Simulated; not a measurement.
# How settings change the result for random rock-salt alloy of CaS and PbS (64 atoms), part 2 of 3

Aim: see how far forces, energy, pressure and gap of random rock-salt alloy of CaS and PbS (64 atoms) move when the settings change, and what each change costs. A setting counts as converged where the r.m.s. difference of forces stays under 1 % of the r.m.s. force.

Kohn-Sham DFT, PBE, PAW (set soft_2), plane waves.

The cell: 24 Pb, 32 S and 8 Ca. The host structure and its lattice constant were typed by rule, without a check against the phase diagram. Only the Γ point is sampled in the main run, in a cell whose shortest periodic width is 12 Å. The levels lack spin–orbit coupling.

So far. Step 3 (Norm-conserving potentials (925 eV)): Forces differ from the reference by 1.2 meV/Å r.m.s., 0.56 % of their size. It took 4.4 min and 15 cycles; the reference's time can't be set against it, since the two runs asked for unlike analyses. Step 4 (Functional PBEsol): Forces differ from the reference by 31 meV/Å r.m.s., 15 % of their size; the pressure by -2.9 GPa and the gap by -0.10 eV.

## Step 5: Support functions low

With localised support functions most steps grow linearly with size, though the diagonalisation grows faster unless the density matrix is cut; this run measures error and cost at this size.

This step: Kohn-Sham DFT, PBE, PAW (set soft_2), localised support functions (low).

File input.yaml:

```yaml
crystal:
  lattice:
    - [11.749, 0.0, 0.0]
    - [0.0, 11.749, 0.0]
    - [0.0, 0.0, 11.749]
  atoms:
    [... the 64 atom lines of step 2 ...]
kpoints:
  mp_grid: { grid: [1, 1, 1] }
hamiltonian:
  xc: pbe
scf:
  occupations: { method: gaussian, width: 0.05 }
  eigensolver: { kind: { support_functions: { accuracy: low } } }
  max_iter: 150
output:
  forces: true
  stress: true
  populations: true
  dos:
    method: { smearing: { sigma: 0.15 } }
    de: 0.1
    projected: { site_lists: { Ca: [Ca], Pb: [Pb], S: [S] } }
  eigenvalues: true
```

Launch:

```sh
$ dft run input.yaml --threads 4 --pin off --max-ram 8192MiB --backend cpu --events-out ev --progress --plain --runs-dir out
```

Numbers of over 12 decimals in the logs are rounded to 6 here.

Log:

```text
Warning: scf.eigensolver.kind.support_functions: disabling space-group detection — the functions' gradient is summed over unrotated k-points, so no spatial operation reduces the k-mesh or symmetrises the density; time reversal is kept, so that k and −k are solved as one point where they differ and the mesh holds both, and exact exchange and, on two spinor components, a DFT+U term hold to it where the run has them: [...]
settings of this run that can trade accuracy for cost: scf.eigensolver.kind.support_functions; scf.eigensolver.kind.support_functions.accuracy: low [...]
[...]
Crystal: 64 atoms, lattice volume = 1621.820 Å³
Basis set: ecut = 420 eV, 31559 PW (Γ), exchange–correlation on 160×160×160 points (8 copies of the dense FFT grid, shifted against one another)
Bands: 365, of which v1, the nominal top of the filled ones, is band 304 counted from 1 (303 counted from 0)
Symmetry: 1 space group operations
k-points: 1
[...]
SCF iter   1: F=—  HF=-329168.683073 eV  |F-HF|=—  |Δ(HF+E_count)|=         —  Δρ=3.70e-2  dr2=1.70e2  ethr=1.00e-1
[...]
SCF iter  10: F=—  HF=-329204.119825 eV  |F-HF|=—  |Δ(HF+E_count)|=   1.18e-2  Δρ=3.31e-5  dr2=3.26e-5  ethr=1.51e-8  κ⁻¹=4.1e-7(r=7)
SCF iter  11: F=-329204.123760 eV  HF=-329204.123762 eV  |F-HF|=2.73e-6  |Δ(HF+E_count)|=   3.94e-3  Δρ=1.50e-5  dr2=6.09e-6  ethr=5.37e-9
SCF 1 converged in 11 iterations: F = -329204.170058 eV  dr2 = 6.09e-6
[...]
output.dos: on the support functions the solved levels are converged up to 2.754 eV from the Fermi level, so that the curves end at 1.931 eV, below the run's highest bands: a larger scf.n_extra_bands or scf.max_iter (beside forces or a stress its default or more) can extend them
SCF converged after 11 iterations
Stability not checked: this state was not tested for a lower state beside it, because the mixer in use, unlike msr1, does not test its closes by its own steps (another_mixer; see scf.mixing.algorithm and scf.lower_state_search)
Free energy (F): -329204.170058 eV
[...]
Internal energy: -329204.170058 eV  (E = F + TS)
E sigma→0 (E₀):  -329204.170058 eV
Fermi energy:    8.572959 eV
[...]
Σ components = -329204.170058   (vs F -329204.170058, Δ=0.00e0)
--- Forces (eV/Å), atoms counted from 1 ---
  atom   1  Pb    -0.05054655    -0.21412497    -0.00908983
  atom   2  S      0.32589819    -0.04678959    -0.01855873
  atom   3  Pb     0.02693072    -0.06165718     0.07560139
  atom   4  S     -0.07744699    -0.32237458    -0.08197010
[...]
atom  64  S     -0.49162530     0.61798862     0.49113989
  max |Σ_I F_I| component: 9.42e-4 eV/Å
--- Stress (GPa, compression-positive) ---
        3.345067       0.011733      -0.007101
        0.011733       3.909476       0.009406
       -0.007101       0.009406       4.445376
  P = ⅓ Tr σ = 3.9000 GPa (39.000 kbar)
--- Band table (eV) ---
[...]
--- Löwdin populations: 64 sites ---
  site symbol       q [e]
     0     Pb     13.4659
     1      S      6.8635
     2     Pb     13.4225
[...]
63      S      6.8089
  spilling = 0.006324 (of n_electrons = 608.000000)
[...]
```

Run time: 3.1 min. Hardware: 4 threads of Arm Neoverse V2, shared host; peak memory 2.6 GiB.

The program notes that the band table was not solved further than the SCF left it and it switched symmetry off.

Keys that differ from the reference: support_functions.accuracy = "low" and scf.max_iter = 150.

Forces differ from the reference by 0.70 meV/Å r.m.s., 0.34 % of their size, within a tolerance of 1 %; the energy by -0.49 meV/atom. It took 3.1 min and 11 cycles; the reference's time can't be set against it, since the two runs asked for unlike analyses.

## Step 6: Accuracy high

The program's preset is set to high. The cutoff stays at 420 eV, so this doesn't test the plane-wave basis.

This step: Kohn-Sham DFT, PBE, PAW (set soft_2), plane waves.

input.yaml, the sections that differ from step 5:

```yaml
scf:
  occupations: { method: gaussian, width: 0.05 }
output:
  forces: true
  stress: true
  populations: intrinsic
  dos:
    method: { smearing: { sigma: 0.15 } }
    de: 0.1
    projected: { site_lists: { Ca: [Ca], Pb: [Pb], S: [S] } }
  eigenvalues: true
accuracy: high
# crystal, kpoints, hamiltonian: as in step 5
```

Log:

```text
[...]
Crystal: 64 atoms, lattice volume = 1621.820 Å³
Basis set: ecut = 420 eV, 31559 PW (Γ), exchange–correlation on 180×180×180 points (8 copies of the dense FFT grid, shifted against one another)
Bands: 368, of which v1, the nominal top of the filled ones, is band 304 counted from 1 (303 counted from 0)
Symmetry: 1 space group operations
[...]
k-points: 1
[...]
SCF iter   1: F=—  HF=-329204.303730 eV  |F-HF|=—  |Δ(HF+E_count)|=         —  Δρ=5.84e-3  dr2=8.01e-1  ethr=1.77e-3  ⟨swp⟩=10.0  Hψ=1913  notcnv=0  defer=20
[...]
SCF iter  11: F=—  HF=-329204.138712 eV  |F-HF|=—  |Δ(HF+E_count)|=   2.50e-9  Δρ=1.49e-7  dr2=7.01e-10  ethr=1.00e-12  ⟨swp⟩=5.0  Hψ=1131  notcnv=0
SCF iter  12: F=-329204.138712 eV  HF=-329204.138712 eV  |F-HF|=1.16e-10  |Δ(HF+E_count)|=  4.07e-10  Δρ=4.75e-8  dr2=6.29e-11  ethr=1.00e-12  ⟨swp⟩=4.0  Hψ=996  notcnv=0
SCF 1 converged in 12 iterations: F = -329204.138712 eV  dr2 = 6.29e-11
[...]
SCF converged after 12 iterations
Free energy (F): -329204.138712 eV
[...]
Internal energy: -329204.138712 eV  (E = F + TS)
E sigma→0 (E₀):  -329204.138712 eV
Fermi energy:    8.573031 eV
[...]
Σ components = -329204.138712   (vs F -329204.138712, Δ=0.00e0)
--- Forces (eV/Å), atoms counted from 1 ---
  atom   1  Pb    -0.05069791    -0.21510225    -0.00898272
  atom   2  S      0.32617622    -0.04876255    -0.01866553
  atom   3  Pb     0.02740340    -0.06074521     0.07539738
  atom   4  S     -0.07756743    -0.32402893    -0.08154387
[...]
atom  64  S     -0.49136317     0.61800367     0.49133315
  max |Σ_I F_I| component: 4.09e-6 eV/Å
--- Stress (GPa, compression-positive) ---
        3.340248       0.011848      -0.007096
        0.011848       3.907554       0.009468
       -0.007096       0.009468       4.439580
  P = ⅓ Tr σ = 3.8958 GPa (38.958 kbar)
--- Band table (eV) ---
[...]
--- intrinsic populations: 64 sites ---
  site symbol       q [e]
     0     Pb     13.5022
     1      S      6.9975
     2     Pb     13.4554
[...]
63      S      6.9475
  spilling = 0.000000 (of n_electrons = 608.000000)
```

Run time: 43 s. Hardware: 4 threads; peak memory 2.1 GiB; 2 min of CPU time.

Forces differ from the reference by 0.022 meV/Å r.m.s., 0.011 % of their size, well within a tolerance of 1 %.

## Step 7: K-mesh 2×2×2

Large cells are often run on few k-points; this run checks whether the reference had enough.

input.yaml, the sections that differ from step 6:

```yaml
kpoints:
  mp_grid: { grid: [2, 2, 2] }
output:
  forces: true
  stress: true
  populations: true
  dos:
    method: { smearing: { sigma: 0.15 } }
    de: 0.1
    projected: { site_lists: { Ca: [Ca], Pb: [Pb], S: [S] } }
  eigenvalues: true
# crystal, hamiltonian, scf: as in step 6
# accuracy: removed
```

Log:

```text
[...]
Crystal: 64 atoms, lattice volume = 1621.820 Å³
Basis set: ecut = 420 eV, 31559 PW (Γ), exchange–correlation on 160×160×160 points (8 copies of the dense FFT grid, shifted against one another)
Bands: 368, of which v1, the nominal top of the filled ones, is band 304 counted from 1 (303 counted from 0)
Symmetry: 1 space group operations
[...]
k-points: 8
[...]
SCF iter   1: F=—  HF=-329213.137150 eV  |F-HF|=—  |Δ(HF+E_count)|=         —  Δρ=1.20e-3  dr2=5.30e-2  ethr=1.77e-3  ⟨swp⟩=9.8  Hψ=15238  notcnv=0  defer=60
[...]
SCF iter   6: F=—  HF=-329213.153342 eV  |F-HF|=—  |Δ(HF+E_count)|=   5.25e-6  Δρ=6.35e-6  dr2=1.70e-6  ethr=9.58e-10  ⟨swp⟩=2.0  Hψ=3751  notcnv=0  defer=135
SCF iter   7: F=-329213.153342 eV  HF=-329213.153342 eV  |F-HF|=2.96e-8  |Δ(HF+E_count)|=   1.99e-7  Δρ=1.86e-6  dr2=7.51e-8  ethr=1.64e-11  ⟨swp⟩=11.6  Hψ=18033  notcnv=0
SCF 1 converged in 7 iterations: F = -329213.153342 eV  dr2 = 7.51e-8
[...]
SCF converged after 7 iterations
Free energy (F): -329213.153342 eV
[...]
Internal energy: -329213.153342 eV  (E = F + TS)
E sigma→0 (E₀):  -329213.153342 eV
Fermi energy:    8.553728 eV
[...]
Σ components = -329213.153342   (vs F -329213.153342, Δ=0.00e0)
--- Forces (eV/Å), atoms counted from 1 ---
  atom   1  Pb    -0.01122826    -0.23216874    -0.03527150
  atom   2  S      0.40422754    -0.08557629    -0.00906859
  atom   3  Pb     0.05852882    -0.12442634     0.12897992
  atom   4  S     -0.10993880    -0.44267253     0.07576057
[...]
atom  64  S     -0.49536080     0.60623510     0.53597620
  max |Σ_I F_I| component: 5.39e-6 eV/Å
--- Stress (GPa, compression-positive) ---
        2.604659       0.001833      -0.011586
        0.001833       2.499484       0.010620
       -0.011586       0.010620       2.460178
  P = ⅓ Tr σ = 2.5214 GPa (25.214 kbar)
--- Band table (eV; the first three rows and the last of 8) ---
[...]
--- Löwdin populations: 64 sites ---
  site symbol       q [e]
     0     Pb     13.4910
     1      S      6.8399
     2     Pb     13.5080
[...]
63      S      6.8447
  spilling = 0.006049 (of n_electrons = 608.000000)
```

Run time: 5 min. Hardware: 4 threads; peak memory 6.5 GiB.

The program notes that it cut back its work space to fit the memory limit.

Forces differ from the reference by 74 meV/Å r.m.s., 36 % of their size, far over a tolerance of 1 %; the energy by -141 meV/atom, the pressure by -1.4 GPa and the gap by +0.039 eV. It took 5 min and 7 cycles; the reference's time can't be set against it, since the two runs asked for unlike analyses. This is the tighter run, so the reference isn't converged in this setting (nor is this run shown to be).

## Step 8: Functional LDA

LDA has no gradient correction and tends to overbind.

This step: Kohn-Sham DFT, LDA, PAW (set soft_2), plane waves.

input.yaml, the sections that differ from step 7:

```yaml
kpoints:
  mp_grid: { grid: [1, 1, 1] }
hamiltonian:
  xc: lda
output:
  forces: true
  stress: true
  populations: true
  dos:
    method: { smearing: { sigma: 0.08 } }
    de: 0.1
    projected: { site_lists: { Ca: [Ca], Pb: [Pb], S: [S] } }
  eigenvalues: true
# crystal, scf: as in step 7
```

Log:

```text
[...]
Crystal: 64 atoms, lattice volume = 1621.820 Å³
Basis set: ecut = 420 eV, 31559 PW (Γ)
Bands: 368, of which v1, the nominal top of the filled ones, is band 304 counted from 1 (303 counted from 0)
Symmetry: 1 space group operations
[...]
k-points: 1
[...]
SCF iter   1: F=—  HF=-320512.389721 eV  |F-HF|=—  |Δ(HF+E_count)|=         —  Δρ=6.84e-3  dr2=8.41e-1  ethr=1.77e-3  ⟨swp⟩=10.0  Hψ=1903  notcnv=0  defer=22
[...]
SCF iter   8: F=—  HF=-320512.186758 eV  |F-HF|=—  |Δ(HF+E_count)|=   3.02e-7  Δρ=3.64e-6  dr2=5.44e-7  ethr=3.28e-10  ⟨swp⟩=2.0  Hψ=459  notcnv=0  defer=60
SCF iter   9: F=-320512.186758 eV  HF=-320512.186758 eV  |F-HF|=7.92e-9  |Δ(HF+E_count)|=   5.15e-8  Δρ=9.21e-7  dr2=2.41e-8  ethr=1.64e-11  ⟨swp⟩=12.0  Hψ=2228  notcnv=0
SCF 1 converged in 9 iterations: F = -320512.186758 eV  dr2 = 2.41e-8
[...]
SCF converged after 9 iterations
Free energy (F): -320512.186758 eV
[...]
Internal energy: -320512.186758 eV  (E = F + TS)
E sigma→0 (E₀):  -320512.186758 eV
Fermi energy:    8.171916 eV
[...]
Σ components = -320512.186758   (vs F -320512.186758, Δ=0.00e0)
--- Forces (eV/Å), atoms counted from 1 ---
  atom   1  Pb    -0.04934491    -0.19697404     0.00409472
  atom   2  S      0.24504576    -0.02798270    -0.01622101
  atom   3  Pb     0.02114487    -0.04524520     0.05622349
  atom   4  S     -0.05638765    -0.24293084    -0.11586184
[...]
atom  64  S     -0.41833788     0.53990971     0.41593961
  max |Σ_I F_I| component: 7.14e-5 eV/Å
--- Stress (GPa, compression-positive) ---
       -1.461769       0.012719      -0.007718
        0.012719      -0.868557       0.010490
       -0.007718       0.010490      -0.326393
  P = ⅓ Tr σ = -0.8856 GPa (-8.856 kbar)
--- Band table (eV) ---
[...]
--- Löwdin populations: 64 sites ---
  site symbol       q [e]
     0     Pb     13.5187
     1      S      6.8211
     2     Pb     13.4753
[...]
63      S      6.7653
  spilling = 0.006549 (of n_electrons = 608.000000)
```

It took 29 s on 4 threads; peak memory 1.8 GiB; 94 s of CPU time.

Forces differ from the reference by 36 meV/Å r.m.s., 17 % of their size; the pressure by -4.8 GPa and the gap by -0.12 eV.

## Step 9: The ladder side by side

Each row is set against the plane-wave reference (Kohn-Sham DFT, PBE, PAW (set soft_2), plane waves; r.m.s. force component 0.207 eV/Å). Energies are set beside the reference only for runs with its functional, potentials and electron count. Times are for 4 threads of Arm Neoverse V2, shared host. The reference's time includes grids, which some other runs skip.

| run | Δ force, r.m.s. (meV/Å) | share of r.m.s. force (%) | Δ energy (meV/atom) | Δ pressure (GPa) | Δ gap (eV) | cycles | time | host memory (GiB) |
| --- | --- | --- | --- | --- | --- | --- | --- | --- |
| reference | - | - | - | - | - | 9 | 48 s | 1.9 |
| norm-conserving potentials (925 eV) | 1.16 | 0.561 | - | 5.0e-4 | 0.0048 | 15 | 4.4 min | 4.8 |
| functional PBEsol | 30.8 | 14.9 | - | -2.91 | -0.101 | 9 | 44 s | 1.9 |
| support functions low | 0.703 | 0.34 | -0.490 | 0.0042 | -3.0e-4 | 11 | 3.1 min | 2.6 |
| accuracy high | 0.022 | 0.0107 | 0 | 0 | 0 | 12 | 43 s | 2.1 |
| k-mesh 2×2×2 | 74.4 | 36.0 | -141 | -1.37 | 0.039 | 7 | 5 min | 6.5 |
| functional LDA | 35.5 | 17.2 | - | -4.78 | -0.119 | 9 | 29 s | 1.8 |

## Step 10: What the reference run shows

With the settings judged, the reference run is read for its physics.

Length of the force by element:

| element | coordination | atoms | mean length of the force (eV/Å) | spread | least | most |
| --- | --- | --- | --- | --- | --- | --- |
| Ca | all | 8 | 0.178 | 0.0679 | 0.0682 | 0.248 |
| Pb | all | 24 | 0.155 | 0.0599 | 0.0642 | 0.278 |
| S | all | 32 | 0.438 | 0.187 | 0.111 | 0.930 |

Löwdin charges by element (they lack the spilled electrons, 0.060 e an atom on average):

| element | coordination | atoms | mean charge (e) | spread | least | most |
| --- | --- | --- | --- | --- | --- | --- |
| Ca | all | 8 | 1.56 | 0.0153 | 1.54 | 1.59 |
| Pb | all | 24 | 0.550 | 0.0206 | 0.507 | 0.580 |
| S | all | 32 | -0.683 | 0.126 | -0.980 | -0.513 |

Charge against the make-up of the first shell:

| Pb neighbours of S | atoms | mean charge (e) |
| --- | --- | --- |
| 2 | 2 | -0.973 |
| 3 | 5 | -0.848 |
| 4 | 5 | -0.736 |
| 5 | 15 | -0.625 |
| 6 | 5 | -0.524 |

Density of states as counts of states in windows of 0.5 eV (from the Fermi level), total and the larger projections:

| from (eV) | to (eV) | total | S p | Pb p | Pb s |
| --- | --- | --- | --- | --- | --- |
| -10 | -9.5 | 0.0 | 0.0 | 0.0 | 0.0 |
| -9.5 | -9 | 6.6 | 1.8 | 0.0 | 4.6 |
| -9 | -8.5 | 12.5 | 2.7 | 0.0 | 8.8 |
| -8.5 | -8 | 13.9 | 2.3 | 0.0 | 10.6 |
| -8 | -7.5 | 12.0 | 1.4 | 0.0 | 8.6 |
| -7.5 | -7 | 0.9 | 0.1 | 0.0 | 0.6 |
| -7 | -6.5 | 2.0 | 0.2 | 0.0 | 1.2 |
| -6.5 | -6 | 0.0 | 0.0 | 0.0 | 0.0 |
| -6 | -5.5 | 0.4 | 0.2 | 0.2 | 0.0 |
| -5.5 | -5 | 5.6 | 3.1 | 2.4 | 0.0 |
| -5 | -4.5 | 19.9 | 12.2 | 7.4 | 0.0 |
| -4.5 | -4 | 10.5 | 7.1 | 3.0 | 0.0 |
| -4 | -3.5 | 31.5 | 23.0 | 6.7 | 0.1 |
| -3.5 | -3 | 19.9 | 15.5 | 2.9 | 0.4 |
| -3 | -2.5 | 25.3 | 21.6 | 2.0 | 0.4 |
| -2.5 | -2 | 38.5 | 36.1 | 0.9 | 0.3 |
| -2 | -1.5 | 10.9 | 7.9 | 0.8 | 1.7 |
| -1.5 | -1 | 18.1 | 13.2 | 0.9 | 3.4 |
| -1 | -0.5 | 9.0 | 5.8 | 0.5 | 2.2 |
| -0.5 | 0 | 2.5 | 1.6 | 0.1 | 0.7 |
| 0 | 0.5 | 7.2 | 0.4 | 5.1 | 0.0 |
| 0.5 | 1 | 0.8 | 0.0 | 0.6 | 0.0 |
| 1 | 1.5 | 16.6 | 1.8 | 12.0 | 0.0 |
| 1.5 | 2 | 24.5 | 1.4 | 16.9 | 0.0 |
| 2 | 2.5 | 12.8 | 1.0 | 8.5 | 0.0 |
| 2.5 | 3 | 22.5 | 2.4 | 8.8 | 0.0 |

The curve was stored every 0.100 eV, coarse against its broadening of 0.08 eV, so these counts are rough.

Between -26 and -10 eV lie 352 more states.

The levels nearest the highest filled one (over half full), pooled over k-points and spins:

| level less the highest filled one (eV) | occupation |
| --- | --- |
| -0.586 | 2 |
| -0.560 | 2 |
| -0.197 | 2 |
| -0.193 | 2 |
| -0.126 | 2 |
| 0 | 2 |
| 0.769 | 0 |
| 0.796 | 0 |
| 0.800 | 0 |
| 0.892 | 0 |
| 1.59 | 0 |
| 1.61 | 0 |

Electrostatic potential energy in the ac plane at fractional y = 0.000, with atoms of Pb and S and Ca within 0.2 Å of it. With pseudopotentials it is smooth inside the atoms' cores, unlike the true potential.

Values in eV, 13 rows by 16 columns, each cell a mean:
```
-25  -3   8 -12 -17   5   6 -17 -23   1   8 -12 -16   6   4 -23
  6  10  10   8   7  10  10   8   7  10  10   7   6  10  10   7
-15   6   6 -15 -20   2   9 -10 -15   6   3 -23 -25  -2   8 -11
-22   3   4 -26 -31  -2   7 -19 -23   2   0 -27 -27  -6   7 -19
  6  10   9   4   3   8  10   7   6  10   9   2   1   9  11   7
-18   1   9  -3  -6   9   7  -7 -11   5  10  -3  -8   8   7 -13
-25 -12   5 -23 -25   2   3 -29 -34  -3   7 -21 -25   1   1 -28
-11   5  10   2   0   9   8  -2  -5   6  10   4   0  10   8  -6
  2  10   8  -1  -3   7  10   4   2  10   8  -6  -9   6  10   5
-24   1   4 -29 -33  -3   7 -22 -25   1  -1 -28 -26  -9   6 -22
 -9   8   7  -8 -12   5   9  -5  -9   8   6 -16 -19   3   9  -5
  1   8  11   8   7  10  10   5   4   9  10   7   6  10  10   3
-27  -8   7 -17 -21   3   5 -23 -29  -2   7 -18 -22   4   2 -27
```
Columns run along a (11.7 Å; values clipped at the 3rd and 97th percentile), rows up along c (11.7 Å). Atoms in or near the plane, at fractional coordinates: Pb at (0.00, 0.00), S at (0.25, 0.00), Ca at (0.25, 0.25), S at (0.00, 0.25), Pb at (0.00, 0.50), S at (0.25, 0.50), Ca at (0.25, 0.75), S at (0.00, 0.75), Ca at (0.50, 0.00), S at (0.75, 0.00), Pb at (0.75, 0.25), S at (0.50, 0.25), Ca at (0.50, 0.50), S at (0.75, 0.50) and more.

(Continued in part 3 of 3.)

[Logs are printed without paths, hosts, clocks, repeated set-up lines and the standing remarks that a program may print on its own settings, such as how far it seeks lower states.]

[Hosts, paths, dates, database ids (printed as entryN), source tags and the programs' standing remarks are cut or masked in the printed files.]
